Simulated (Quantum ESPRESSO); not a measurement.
# KMgF3, cubic perovskite type, strained in the (001) plane, stepped through biaxial strain in the plane, part 4 of 6

What law, if any, do the results for KMgF3, cubic perovskite type, strained in the (001) plane follow against biaxial strain in the plane?

Quantum ESPRESSO 7.5; plane-wave DFT, PBE, GBRV ultrasoft pseudopotentials.

So far. Step 2 (Variable-cell relaxation of the reference):  The last row is no step: it is a fresh SCF in the final cell with a new plane-wave basis, -0 meV from the row before. Step 3 (Variable-cell relaxation, -4 %):  The last row is no step: it is a fresh SCF in the final cell with a new plane-wave basis, -1 meV from the row before.

## Step 6: Relaxing cell and ions, -3 %

Contents of m1.relax.in:

```
&control
  prefix = 'm1.relax'
  outdir = './out'
  pseudo_dir = './pseudo'
  nstep = 40
  forc_conv_thr = 0.001
  calculation = 'vc-relax'
/
&system
  ibrav = 0
  nat = 5
  ntyp = 3
  ecutwfc = 50
  ecutrho = 250
  occupations = 'fixed'
/
&electrons
  conv_thr = 1e-10
  mixing_beta = 0.6
  electron_maxstep = 120
/
&ions
/
&cell
  cell_dofree = 'z'
  press_conv_thr = 0.3
/
ATOMIC_SPECIES
  K   39.0983  k_pbe_v1.4.uspp.F.UPF
  F   18.9984  f_pbe_v1.4.uspp.F.UPF
  Mg  24.3050  mg_pbe_v1.4.uspp.F.UPF
CELL_PARAMETERS angstrom
  3.93188744855000 0.00000000000000 0.00000000000000
  0.00000000000000 3.93188744855000 0.00000000000000
  0.00000000000000 0.00000000000000 4.05349221500000
ATOMIC_POSITIONS crystal
  K   0.000000000000 0.000000000000 0.000000000000
  F   0.500000000000 0.500000000000 0.000000000000
  Mg  0.500000000000 0.500000000000 0.500000000000
  F   0.500000000000 0.000000000000 0.500000000000
  F   0.000000000000 0.500000000000 0.500000000000
K_POINTS automatic
  6 6 6 0 0 0
```

On the command line:

```
$ OMP_NUM_THREADS=1 mpirun -n 4 pw.x -nk 4 -in m1.relax.in > m1.relax.out
```

The log of the run:

```text
[banner, memory and clock lines left out]
Program PWSCF v.7.5 starts
[...]
Message from routine setup:
[...]
number of electrons       =        40.00
     number of Kohn-Sham states=           20
     kinetic-energy cutoff     =      50.0000  Ry
     charge density cutoff     =     250.0000  Ry
[...]
number of k points=    40
[...]
Dense  grid:    28211 G-vectors     FFT dimensions: (  40,  40,  40)
[...]
Starting wfcs are   25 randomized atomic wfcs
[...]
estimated scf accuracy    <       0.33830374 Ry
[...]
estimated scf accuracy    <       0.12129104 Ry
[...]
estimated scf accuracy    <       0.00313945 Ry
[...]
estimated scf accuracy    <       0.00076117 Ry
[...]
estimated scf accuracy    <       0.00017952 Ry
[...]
estimated scf accuracy    <       0.00002941 Ry
[...]
estimated scf accuracy    <       0.00000025 Ry
[...]
estimated scf accuracy    <       0.00000019 Ry
[...]
estimated scf accuracy    <          7.4E-09 Ry
[...]
estimated scf accuracy    <          2.1E-09 Ry
[...]
estimated scf accuracy    <          2.7E-10 Ry
[...]
highest occupied level (ev):     2.8949
!    total energy              =    -328.89213167 Ry
     estimated scf accuracy    <          8.6E-12 Ry
[...]
one-electron contribution =    -181.07055577 Ry
     hartree contribution      =     107.42145315 Ry
     xc contribution           =     -54.54898682 Ry
     ewald contribution        =    -200.69404224 Ry
     convergence has been achieved in  12 iterations
[...]
Total force =     0.000000     Total SCF correction =     0.000000
[...]
estimated scf accuracy    <       0.00000366 Ry
[...]
estimated scf accuracy    <       0.00000056 Ry
[...]
estimated scf accuracy    <       0.00000010 Ry
[...]
estimated scf accuracy    <          2.6E-09 Ry
[...]
estimated scf accuracy    <          1.4E-09 Ry
[...]
estimated scf accuracy    <          1.7E-10 Ry
[...]
estimated scf accuracy    <          1.2E-10 Ry
[...]
highest occupied level (ev):     2.8554
!    total energy              =    -328.89242206 Ry
     estimated scf accuracy    <          4.9E-12 Ry
[...]
one-electron contribution =    -181.56010877 Ry
     hartree contribution      =     107.59728669 Ry
     xc contribution           =     -54.54244791 Ry
     ewald contribution        =    -200.38715208 Ry
     convergence has been achieved in   8 iterations
[...]
Total force =     0.000000     Total SCF correction =     0.000000
[...]
estimated scf accuracy    <       0.00000826 Ry
[...]
estimated scf accuracy    <       0.00000129 Ry
[...]
estimated scf accuracy    <       0.00000020 Ry
[...]
estimated scf accuracy    <          6.3E-09 Ry
[...]
estimated scf accuracy    <          4.3E-09 Ry
[...]
estimated scf accuracy    <          2.1E-10 Ry
[...]
estimated scf accuracy    <          2.2E-10 Ry
[...]
estimated scf accuracy    <          3.9E-12 Ry
[...]
highest occupied level (ev):     2.7968
!    total energy              =    -328.89272066 Ry
     estimated scf accuracy    <          1.7E-13 Ry
[...]
one-electron contribution =    -182.29582866 Ry
     hartree contribution      =     107.86288555 Ry
     xc contribution           =     -54.53286471 Ry
     ewald contribution        =    -199.92691283 Ry
     convergence has been achieved in   9 iterations
[...]
Total force =     0.000000     Total SCF correction =     0.000000
[...]
estimated scf accuracy    <       0.00001548 Ry
[...]
estimated scf accuracy    <       0.00000255 Ry
[...]
estimated scf accuracy    <       0.00000040 Ry
[...]
estimated scf accuracy    <       0.00000001 Ry
[...]
estimated scf accuracy    <          8.7E-09 Ry
[...]
estimated scf accuracy    <          6.0E-10 Ry
[...]
estimated scf accuracy    <          1.1E-09 Ry
[...]
estimated scf accuracy    <          3.3E-11 Ry
[...]
estimated scf accuracy    <          1.4E-12 Ry
[...]
estimated scf accuracy    <          1.5E-12 Ry
[...]
highest occupied level (ev):     2.7176
!    total energy              =    -328.89288030 Ry
     estimated scf accuracy    <          3.7E-14 Ry
[...]
one-electron contribution =    -183.30565998 Ry
     hartree contribution      =     108.23008836 Ry
     xc contribution           =     -54.52019824 Ry
     ewald contribution        =    -199.29711045 Ry
     convergence has been achieved in  11 iterations
[...]
Total force =     0.000000     Total SCF correction =     0.000000
[...]
estimated scf accuracy    <       0.00000011 Ry
[...]
estimated scf accuracy    <       0.00000002 Ry
[...]
estimated scf accuracy    <          2.4E-09 Ry
[...]
estimated scf accuracy    <          7.8E-11 Ry
[...]
estimated scf accuracy    <          3.4E-11 Ry
[...]
estimated scf accuracy    <          2.8E-12 Ry
[...]
estimated scf accuracy    <          1.9E-12 Ry
[...]
highest occupied level (ev):     2.7111
!    total energy              =    -328.89288132 Ry
     estimated scf accuracy    <          6.4E-14 Ry
[...]
one-electron contribution =    -183.39021527 Ry
     hartree contribution      =     108.26097305 Ry
     xc contribution           =     -54.51916324 Ry
     ewald contribution        =    -199.24447586 Ry
     convergence has been achieved in   8 iterations
[...]
Total force =     0.000000     Total SCF correction =     0.000000
[...]
number of electrons       =        40.00
     number of Kohn-Sham states=           20
     kinetic-energy cutoff     =      50.0000  Ry
     charge density cutoff     =     250.0000  Ry
[...]
number of k points=    40
[...]
Dense  grid:    28811 G-vectors     FFT dimensions: (  40,  40,  40)
[...]
Starting wfcs are   25 randomized atomic wfcs
[...]
estimated scf accuracy    <       0.30582523 Ry
[...]
estimated scf accuracy    <       0.07925022 Ry
[...]
estimated scf accuracy    <       0.00236010 Ry
[...]
estimated scf accuracy    <       0.00022695 Ry
[...]
estimated scf accuracy    <       0.00000283 Ry
[...]
estimated scf accuracy    <       0.00000016 Ry
[...]
estimated scf accuracy    <       0.00000006 Ry
[...]
estimated scf accuracy    <       0.00000001 Ry
[...]
estimated scf accuracy    <          1.3E-09 Ry
[...]
estimated scf accuracy    <          1.6E-10 Ry
[...]
estimated scf accuracy    <          3.0E-12 Ry
[...]
estimated scf accuracy    <          2.1E-12 Ry
[...]
highest occupied level (ev):     2.7110
!    total energy              =    -328.89291133 Ry
     estimated scf accuracy    <          6.5E-14 Ry
[...]
one-electron contribution =    -183.39017288 Ry
     hartree contribution      =     108.26088933 Ry
     xc contribution           =     -54.51915192 Ry
     ewald contribution        =    -199.24447586 Ry
     convergence has been achieved in  13 iterations
[...]
Total force =     0.000000     Total SCF correction =     0.000000
[...]
```

It took 71 s on 4 MPI ranks of Arm Neoverse V1, shared host; peak memory 0.44 GiB; 4.7 min of CPU time.

Relaxation path:

```csv
step,energy less that of the first step (eV),largest force (eV/Å),volume (Å³)
1,0.0000,0.0000,62.67
2,-0.0040,0.0000,62.94
3,-0.0080,0.0000,63.36
4,-0.0102,0.0000,63.92
5,-0.0102,0.0000,63.97
6,-0.0106,0.0000,63.97
```

```csv
"conventional cell, symmetrised",before,after,change
a (Å),3.932,3.932,+0.0 %
b (Å),3.932,3.932,+0.0 %
c (Å),4.053,4.138,+2.1 %
volume (Å³/atom),12.53,12.79,+2.1 %
```

Final coordinates:

```xyz
5
Lattice="3.9319 0.0000 0.0000 0.0000 3.9319 0.0000 0.0000 0.0000 4.1379" Properties=species:S:1:pos:R:3 pbc="T T T"
K     0.0000    0.0000    0.0000
F     1.9659    1.9659    0.0000
Mg    1.9659    1.9659    2.0689
F     1.9659    0.0000    2.0689
F     0.0000    1.9659    2.0689
```

 The last row is no step: it is a fresh SCF in the final cell with a new plane-wave basis, -0 meV from the row before.

Read from the output:

| Item | Value |
| --- | --- |
| free energy | -4474.8160 eV |
| valence top, on the run's zero | 2.711 eV |

## Step 7: SCF with pw.x, -3 %

Contents of m1.scf.in:

```
&control
  prefix = 'm1.scf'
  outdir = './out'
  pseudo_dir = './pseudo'
  calculation = 'scf'
  tprnfor = .true.
/
&system
  ibrav = 0
  nat = 5
  ntyp = 3
  ecutwfc = 40
  ecutrho = 200
  occupations = 'fixed'
  nbnd = 24
/
&electrons
  conv_thr = 1e-09
  mixing_beta = 0.6
  electron_maxstep = 120
/
ATOMIC_SPECIES
  K   39.0983  k_pbe_v1.4.uspp.F.UPF
  F   18.9984  f_pbe_v1.4.uspp.F.UPF
  Mg  24.3050  mg_pbe_v1.4.uspp.F.UPF
CELL_PARAMETERS angstrom
  3.93188744900000 0.00000000000000 0.00000000000000
  0.00000000000000 3.93188744900000 0.00000000000000
  0.00000000000000 0.00000000000000 4.13786807600000
ATOMIC_POSITIONS crystal
  K   0.000000000000 0.000000000000 0.000000000000
  F   0.500000000000 0.500000000000 0.000000000000
  Mg  0.500000000000 0.500000000000 0.500000000000
  F   0.500000000000 0.000000000000 0.500000000000
  F   0.000000000000 0.500000000000 0.500000000000
K_POINTS automatic
  6 6 6 0 0 0
```

On the command line:

```
$ OMP_NUM_THREADS=1 mpirun -n 4 pw.x -nk 4 -in m1.scf.in > m1.scf.out
```

The log of the run:

```text
[banner, memory and clock lines left out]
Program PWSCF v.7.5 starts
[...]
Message from routine setup:
[...]
number of electrons       =        40.00
     number of Kohn-Sham states=           24
     kinetic-energy cutoff     =      40.0000  Ry
     charge density cutoff     =     200.0000  Ry
[...]
number of k points=    40
[...]
Dense  grid:    20719 G-vectors     FFT dimensions: (  36,  36,  36)
[...]
Starting wfcs are   25 randomized atomic wfcs
[...]
estimated scf accuracy    <       0.31406792 Ry
[...]
estimated scf accuracy    <       0.09964793 Ry
[...]
estimated scf accuracy    <       0.00304036 Ry
[...]
estimated scf accuracy    <       0.00022249 Ry
[...]
estimated scf accuracy    <       0.00003077 Ry
[...]
estimated scf accuracy    <       0.00000233 Ry
[...]
estimated scf accuracy    <       0.00000070 Ry
[...]
estimated scf accuracy    <          9.1E-09 Ry
[...]
highest occupied, lowest unoccupied level (ev):     2.7118    9.9199
!    total energy              =    -328.88989359 Ry
     estimated scf accuracy    <          1.5E-10 Ry
[...]
one-electron contribution =    -183.38620597 Ry
     hartree contribution      =     108.25952208 Ry
     xc contribution           =     -54.51873385 Ry
     ewald contribution        =    -199.24447584 Ry
     convergence has been achieved in   9 iterations
[...]
Total force =     0.000000     Total SCF correction =     0.000000
[...]
```

Run time: 8.7 s. Hardware: 4 MPI ranks; peak memory 0.36 GiB; 35 s of CPU time.

Read from the output:

```
free energy                          : -4474.7750 eV
valence top, on the run's zero       : 2.712 eV
conduction bottom, on the run's zero : 9.920 eV
gap by band count                    : 7.208 eV
```

## Step 8: Complex band structure, -3 %

Contents of m1.cbs.in:

```
&inputcond
  outdir = './out'
  prefixl = 'm1.scf'
  band_file = 'm1.cbs'
  ikind = 0
  ewind = 4.0
  epsproj = 1e-05
  nz1 = 7
  energy0 = 9.45
  denergy = -0.15
/
3
  0.00000000 0.00000000 1.00000000
  0.50000000 0.00000000 1.00000000
  0.50000000 0.50000000 1.00000000
71
```

On the command line:

```
$ OMP_NUM_THREADS=1 mpirun -n 4 pwcond.x -in m1.cbs.in > m1.cbs.out
```

The log of the run:

```text
[banner, memory and clock lines left out]
Program PWCOND v.7.5 starts
[citation notice left out]

[...]
./out/m1.scf.save/

     IMPORTANT: XC functional enforced from input :
     Exchange-correlation= PBE
                           (   1   4   3   4   0   0   0)
     Any further DFT definition will be discarded
     Please, verify this is what you really want

     Reading collected, re-writing distributed wavefunctions

===== INPUT FILE containing the left lead =====

     GEOMETRY:

     lattice parameter (alat)  =       7.4302  a.u.
[...]
-0.3987086  -0.0000000   9.3000000
[... further energies and points left out ...]
---  E-Ef =   -0.9000000  k =    0.5000000   0.5000000
---  ie =         70  ik =          3
 Nchannels of the left tip =            0
 Right moving states:
   k1(2pi/a)   k2(2pi/a)   E-Ef (eV)
 Left moving states:
   k1(2pi/a)   k2(2pi/a)   E-Ef (eV)

---  E-Ef =   -1.0500000  k =    0.5000000   0.5000000
---  ie =         71  ik =          3
 Nchannels of the left tip =            1
 Right moving states:
   k1(2pi/a)   k2(2pi/a)   E-Ef (eV)
   0.4749413   0.0000000  -1.0500000
 Left moving states:
   k1(2pi/a)   k2(2pi/a)   E-Ef (eV)
  -0.4749411  -0.0000000  -1.0500000

[...]
```

Elapsed: 2.6 min, on 4 MPI ranks; peak memory 0.31 GiB; 10 min of CPU time.

K across = (0, 0) in the cell's reciprocal vectors; values within 0.0025 1/Å of each other count once, columns are sorted by size at each energy, a dash where no further value was kept. Im kz of the slowest decaying states against energy, zero at the highest filled level of the SCF mesh:

```csv
energy (eV),decay 1 (Å⁻¹),decay 2 (Å⁻¹),decay 3 (Å⁻¹)
-1.05,0.399,0.58,0.897
-0.75,0.323,0.915,1.26
-0.30,0.097,0.206,0.549
0.00,0.267,0.521,0.648
0.45,0.379,0.681,0.733
0.75,0.427,0.741,0.769
1.05,0.462,0.785,0.796
1.50,0.5,0.824,0.832
1.80,0.517,0.837,0.855
2.25,0.534,0.849,0.881
2.55,0.54,0.854,0.894
3.00,0.543,0.856,0.909
3.30,0.54,0.856,0.916
3.60,0.535,0.853,0.92
4.05,0.522,0.845,0.904
4.35,0.509,0.838,0.891
4.80,0.484,0.825,0.87
5.10,0.463,0.814,0.855
5.40,0.437,0.802,0.838
5.85,0.391,0.78,0.81
6.15,0.351,0.764,0.79
6.60,0.274,0.736,0.756
6.90,0.198,0.714,0.732
7.35,0.677,0.692,0.866
7.65,0.649,0.661,0.852
7.95,0.618,0.629,0.838
8.40,0.562,0.573,0.813
8.70,0.517,0.53,0.794
9.15,0.431,0.454,0.761
9.45,0.352,0.389,0.736
```

[end of part 4 of 6]

[Logs are printed without paths, hosts, clocks, repeated set-up lines and the standing remarks that a program may print on its own settings, such as how far it seeks lower states.]

[Hosts, paths, dates, database ids (printed as entryN), source tags and the programs' standing remarks are cut or masked in the printed files.]

[Maps of the electrostatic potential energy from the unnamed code leave out the sawtooth potential of an applied field or a dipole correction, so their vacuum need not be flat; planar profiles and work functions include it.]
